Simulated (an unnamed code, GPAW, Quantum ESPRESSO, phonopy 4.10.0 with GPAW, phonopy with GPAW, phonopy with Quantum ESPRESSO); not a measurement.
# LiTa (Pm-3m): modes at Γ in several programs, part 2 of 2

Is this structure of LiTa (Pm-3m) stable at the zone centre, and do the programs agree?

Quantum ESPRESSO 7.5; DFT PBEsol, scalar-relativistic, plane waves, PseudoDojo norm-conserving pseudopotentials (first level; the others are named where they enter).

So far. Step 5 (Force constants by phonopy, Quantum ESPRESSO PBEsol …): The lowest optical mode at Γ lies at 495 cm⁻¹. Step 6 (Displaced cells, GPAW LDA szp(dzp)): The largest force component is 0.18 eV/Å.

The structure was built from a prototype and need not be the compound's stable phase.

## Step 7: From forces to phonons, GPAW LDA szp(dzp)

Level of this step: DFT LDA, scalar-relativistic, numerical atomic orbitals (szp(dzp)), GPAW PAW setups (phonopy 4.10.0 with GPAW).

The input, phonons.py:

```python
import numpy as np
import phonopy

ph = phonopy.load('phonopy_disp.yaml', produce_fc=False, is_nac=False)
f = np.load('forces.npy')
ph.forces = f - f.mean(axis=1, keepdims=True)
ph.produce_force_constants()
ph.symmetrize_force_constants()
ph.run_qpoints([[0, 0, 0]])
print('THz', np.round(ph.qpoints.frequencies[0], 3))
ph.set_irreps([0, 0, 0], degeneracy_tolerance=0.05)
ph.show_irreps()
```

Launch:

```console
> python phonons.py
```

Output:

```text
THz [-0.     0.     0.    14.902 14.902 14.902]

-------------------------------
  Irreducible representations
-------------------------------
q-point: [0. 0. 0.]
Point group: m-3m
Point group at q-point: m-3m

Original rotation matrices:

     1         2         3         4         5         6
 --------  --------  --------  --------  --------  --------
  1  0  0  -1  0  0   0 -1  0   0  1  0  -1  0  0   1  0  0
  0  1  0   0 -1  0   1  0  0  -1  0  0   0 -1  0   0  1  0
  0  0  1   0  0 -1   0  0  1   0  0 -1   0  0  1   0  0 -1

     7         8         9        10        11        12
 --------  --------  --------  --------  --------  --------
  0  1  0   0 -1  0   1  0  0  -1  0  0   0 -1  0   0  1  0
 -1  0  0   1  0  0   0 -1  0   0  1  0  -1  0  0   1  0  0
  0  0  1   0  0 -1   0  0 -1   0  0  1   0  0 -1   0  0  1

    13        14        15        16        17        18
 --------  --------  --------  --------  --------  --------
 -1  0  0   1  0  0   0  1  0   0 -1  0   0  0  1   0  0 -1
  0  1  0   0 -1  0   1  0  0  -1  0  0   1  0  0  -1  0  0
  0  0 -1   0  0  1   0  0 -1   0  0  1   0  1  0   0 -1  0

    19        20        21        22        23        24
 --------  --------  --------  --------  --------  --------
  0  0  1   0  0 -1   0  0  1   0  0 -1   0  0  1   0  0 -1
  0 -1  0   0  1  0  -1  0  0   1  0  0   0  1  0   0 -1  0
  1  0  0  -1  0  0   0 -1  0   0  1  0  -1  0  0   1  0  0

    25        26        27        28        29        30
 --------  --------  --------  --------  --------  --------
  0  0 -1   0  0  1   0  0 -1   0  0  1   0  0 -1   0  0  1
  1  0  0  -1  0  0   0 -1  0   0  1  0  -1  0  0   1  0  0
  0 -1  0   0  1  0  -1  0  0   1  0  0   0  1  0   0 -1  0

    31        32        33        34        35        36
 --------  --------  --------  --------  --------  --------
  0  0 -1   0  0  1   0  1  0   0 -1  0   1  0  0  -1  0  0
[...]
37        38        39        40        41        42
 --------  --------  --------  --------  --------  --------
[...]
43        44        45        46        47        48
 --------  --------  --------  --------  --------  --------
[...]
Transformation matrix:

 1.000  0.000  0.000
 0.000  1.000  0.000
 0.000  0.000  1.000

Rotation matrices after transformation matrix:

     E         i        C4        S4       C4^2       sgh
 --------  --------  --------  --------  --------  --------
[...]
C4        S4       C4^2       sgh       C2        sgd
 --------  --------  --------  --------  --------  --------
[...]
C4^2       sgh       C2        sgd       C3        S6
 --------  --------  --------  --------  --------  --------
[...]
C2        sgd       C3        S6        C4        S4
 --------  --------  --------  --------  --------  --------
[...]
C3        S6        C2        sgd       C3        S6
 --------  --------  --------  --------  --------  --------
[...]
C4        S4        C3        S6        C4        S4
 --------  --------  --------  --------  --------  --------
[...]
0  1  0   0 -1  0   0  0  1   0  0 -1   0  0  1   0  0 -1
  1  0  0  -1  0  0   1  0  0  -1  0  0   0 -1  0   0  1  0

    C3        S6        C2        sgd       C3        S6
 --------  --------  --------  --------  --------  --------
  0 -1  0   0  1  0  -1  0  0   1  0  0   0 -1  0   0  1  0
  0  0  1   0  0 -1   0  0  1   0  0 -1   0  0 -1   0  0  1
 -1  0  0   1  0  0   0  1  0   0 -1  0   1  0  0  -1  0  0

    C2        sgd       C3        S6        C4        S4
 --------  --------  --------  --------  --------  --------
 -1  0  0   1  0  0   0  1  0   0 -1  0   1  0  0  -1  0  0
  0  0 -1   0  0  1   0  0 -1   0  0  1   0  0 -1   0  0  1
  0 -1  0   0  1  0  -1  0  0   1  0  0   0  1  0   0 -1  0

Character table:

  1 (  -0.000): T1u
    ( 3,   0.0) ( 3, 180.0) ( 1,   0.0) ( 1, 180.0) ( 1, 180.0) ( 1,   0.0)
    ( 1,   0.0) ( 1, 180.0) ( 1, 180.0) ( 1,   0.0) ( 1, 180.0) ( 1,   0.0)
    ( 1, 180.0) ( 1,   0.0) ( 1, 180.0) ( 1,   0.0) ( 0,   0.0) ( 0,   0.0)
    ( 1, 180.0) ( 1,   0.0) ( 0,   0.0) ( 0,   0.0) ( 1,   0.0) ( 1, 180.0)
    ( 0,   0.0) ( 0,   0.0) ( 1, 180.0) ( 1,   0.0) ( 0,   0.0) ( 0,   0.0)
    ( 1,   0.0) ( 1, 180.0) ( 0,   0.0) ( 0,   0.0) ( 1,   0.0) ( 1, 180.0)
    ( 0,   0.0) ( 0,   0.0) ( 1, 180.0) ( 1,   0.0) ( 0,   0.0) ( 0,   0.0)
    ( 1, 180.0) ( 1,   0.0) ( 0,   0.0) ( 0,   0.0) ( 1,   0.0) ( 1, 180.0)

  4 (  14.902): T1u
    ( 3,   0.0) ( 3, 180.0) ( 1,   0.0) ( 1, 180.0) ( 1, 180.0) ( 1,   0.0)
    ( 1,   0.0) ( 1, 180.0) ( 1, 180.0) ( 1,   0.0) ( 1, 180.0) ( 1,   0.0)
    ( 1, 180.0) ( 1,   0.0) ( 1, 180.0) ( 1,   0.0) ( 0,   0.0) ( 0,   0.0)
    ( 1, 180.0) ( 1,   0.0) ( 0,   0.0) ( 0,   0.0) ( 1,   0.0) ( 1, 180.0)
    ( 0,   0.0) ( 0,   0.0) ( 1, 180.0) ( 1,   0.0) ( 0,   0.0) ( 0,   0.0)
    ( 1,   0.0) ( 1, 180.0) ( 0,   0.0) ( 0,   0.0) ( 1,   0.0) ( 1, 180.0)
    ( 0,   0.0) ( 0,   0.0) ( 1, 180.0) ( 1,   0.0) ( 0,   0.0) ( 0,   0.0)
    ( 1, 180.0) ( 1,   0.0) ( 0,   0.0) ( 0,   0.0) ( 1,   0.0) ( 1, 180.0)
```

Worked out from the results:

```yaml
highest_optical_zone_centre_mode_no_lo_to_term: 497.1 cm⁻¹
lowest_optical_zone_centre_mode: 497.1 cm⁻¹
```

No LO-TO term; unit eigenvectors of the mass-weighted matrix. The modes at Γ (shares of kinetic energy by element, %):

| mode | frequency (cm⁻¹) | symmetry | Li % | Ta % |
| --- | --- | --- | --- | --- |
| 1 | 0.0 | T1u | 4 | 96 |
| 2 | 0.0 | T1u | 4 | 96 |
| 3 | 0.0 | T1u | 4 | 96 |
| 4 | 497.1 | T1u | 96 | 4 |
| 5 | 497.1 | T1u | 96 | 4 |
| 6 | 497.1 | T1u | 96 | 4 |

The highest optical mode goes from 494.6 cm⁻¹ in the first level to 497.1 cm⁻¹ in the same cell, which was relaxed with PBEsol and not with LDA.

## Step 8: Side by side: Quantum ESPRESSO PBEsol PseudoDojo 66 (own cell) and GPAW LDA szp(dzp)

Modes are matched by rank at each shared wavevector, so modes of unlike symmetry can be paired where their order differs.

Numbers from this step:

```yaml
root_mean_square_difference: 2.44 cm⁻¹
largest_difference: 2.44 cm⁻¹
```

Mode numbers are those of the first run; the acoustic modes at Γ are left out. Frequencies side by side, by row:

| q (reciprocal lattice) | mode | Quantum ESPRESSO PBEsol PseudoDojo 66 (own cell) (cm⁻¹) | GPAW LDA szp(dzp) (cm⁻¹) |
| --- | --- | --- | --- |
| 0 0 0 | 4 | 494.6 | 497.1 |
| 0 0 0 | 5 | 494.6 | 497.1 |
| 0 0 0 | 6 | 494.6 | 497.1 |

The largest difference on the solved modes is 2.4 cm⁻¹, 0.49 % of the first level's highest frequency.

## Step 9: The ladder

Results are set side by side.

Optical modes at the zone centre, no LO-TO term. Levels:

```csv
level,volume (Å³/atom),highest (cm⁻¹),median (cm⁻¹),lowest optical (cm⁻¹),imaginary modes
Quantum ESPRESSO PBEsol PseudoDojo 66 (own cell),14.59,494.6,494.6,494.6,0
GPAW LDA szp(dzp),14.59,497.1,497.1,497.1,0
```

The highest mode spans 494.6 to 497.1 cm⁻¹ over the rows.

## Step 10: Results

```yaml
space_group_after_relaxation: Pm-3m
highest_and_lowest_optical_mode_quantum_espresso_pbesol_pseudodojo_66_own_cell: 495 and 495 cm⁻¹
highest_and_lowest_optical_mode_gpaw_lda_szp_dzp: 497 and 497 cm⁻¹
highest_optical_zone_centre_mode_no_lo_to_term_first_level: 494.6 cm⁻¹
```

In words: With Quantum ESPRESSO PBEsol the optical modes of LiTa at the zone centre lie at 495 cm⁻¹, so it is stable at Γ. In the first level's cell, GPAW LDA szp(dzp) misses Quantum ESPRESSO PBEsol PseudoDojo 66 by 0.49 % of its highest frequency (root mean square). The levels ran on unlike k meshes (12×12×12 and 14×14×14), which enters the differences in a metal. Where modes are paired by rank, a crossing of modes can hide larger changes than these shares show. No row of the table has an imaginary mode at the zone centre; other wavevectors were not solved. These are harmonic frequencies at zero temperature: anharmonic shifts and linewidths and thermal expansion are left out. Spin-orbit coupling is left out, which can matter for the heavy elements here. In a metal the frequencies hang on the k mesh and the smearing, most of all near Kohn anomalies. The unnamed code's run uses PAW files made for PBE under another functional. The structure is a hypothetical one, built on a prototype. The electrons are smeared by 0.1 eV in the forces, which acts like an electron temperature; in a metal or semimetal, modes can move by several per cent with it and with the k mesh.

Wall times in the study that this comes from, which may hold more runs than are used here (LiTa, 2 atoms), on shared hosts:

| program | run | level | k-mesh | cutoff | basis | supercell | hardware | wall time |
| --- | --- | --- | --- | --- | --- | --- | --- | --- |
| unnamed code | SCF | PBEsol | 6×6×6 | 420 eV | – | – | 4 threads of Arm Neoverse V2 | 0.4 s |

[Host names and launcher messages were left out of these logs when they were recorded.]

[Logs are printed without paths, hosts, clocks, repeated set-up lines and the standing remarks that a program may print on its own settings, such as how far it seeks lower states.]

[Hosts, paths, dates, database ids (printed as entryN), source tags and the programs' standing remarks are cut or masked in the printed files.]
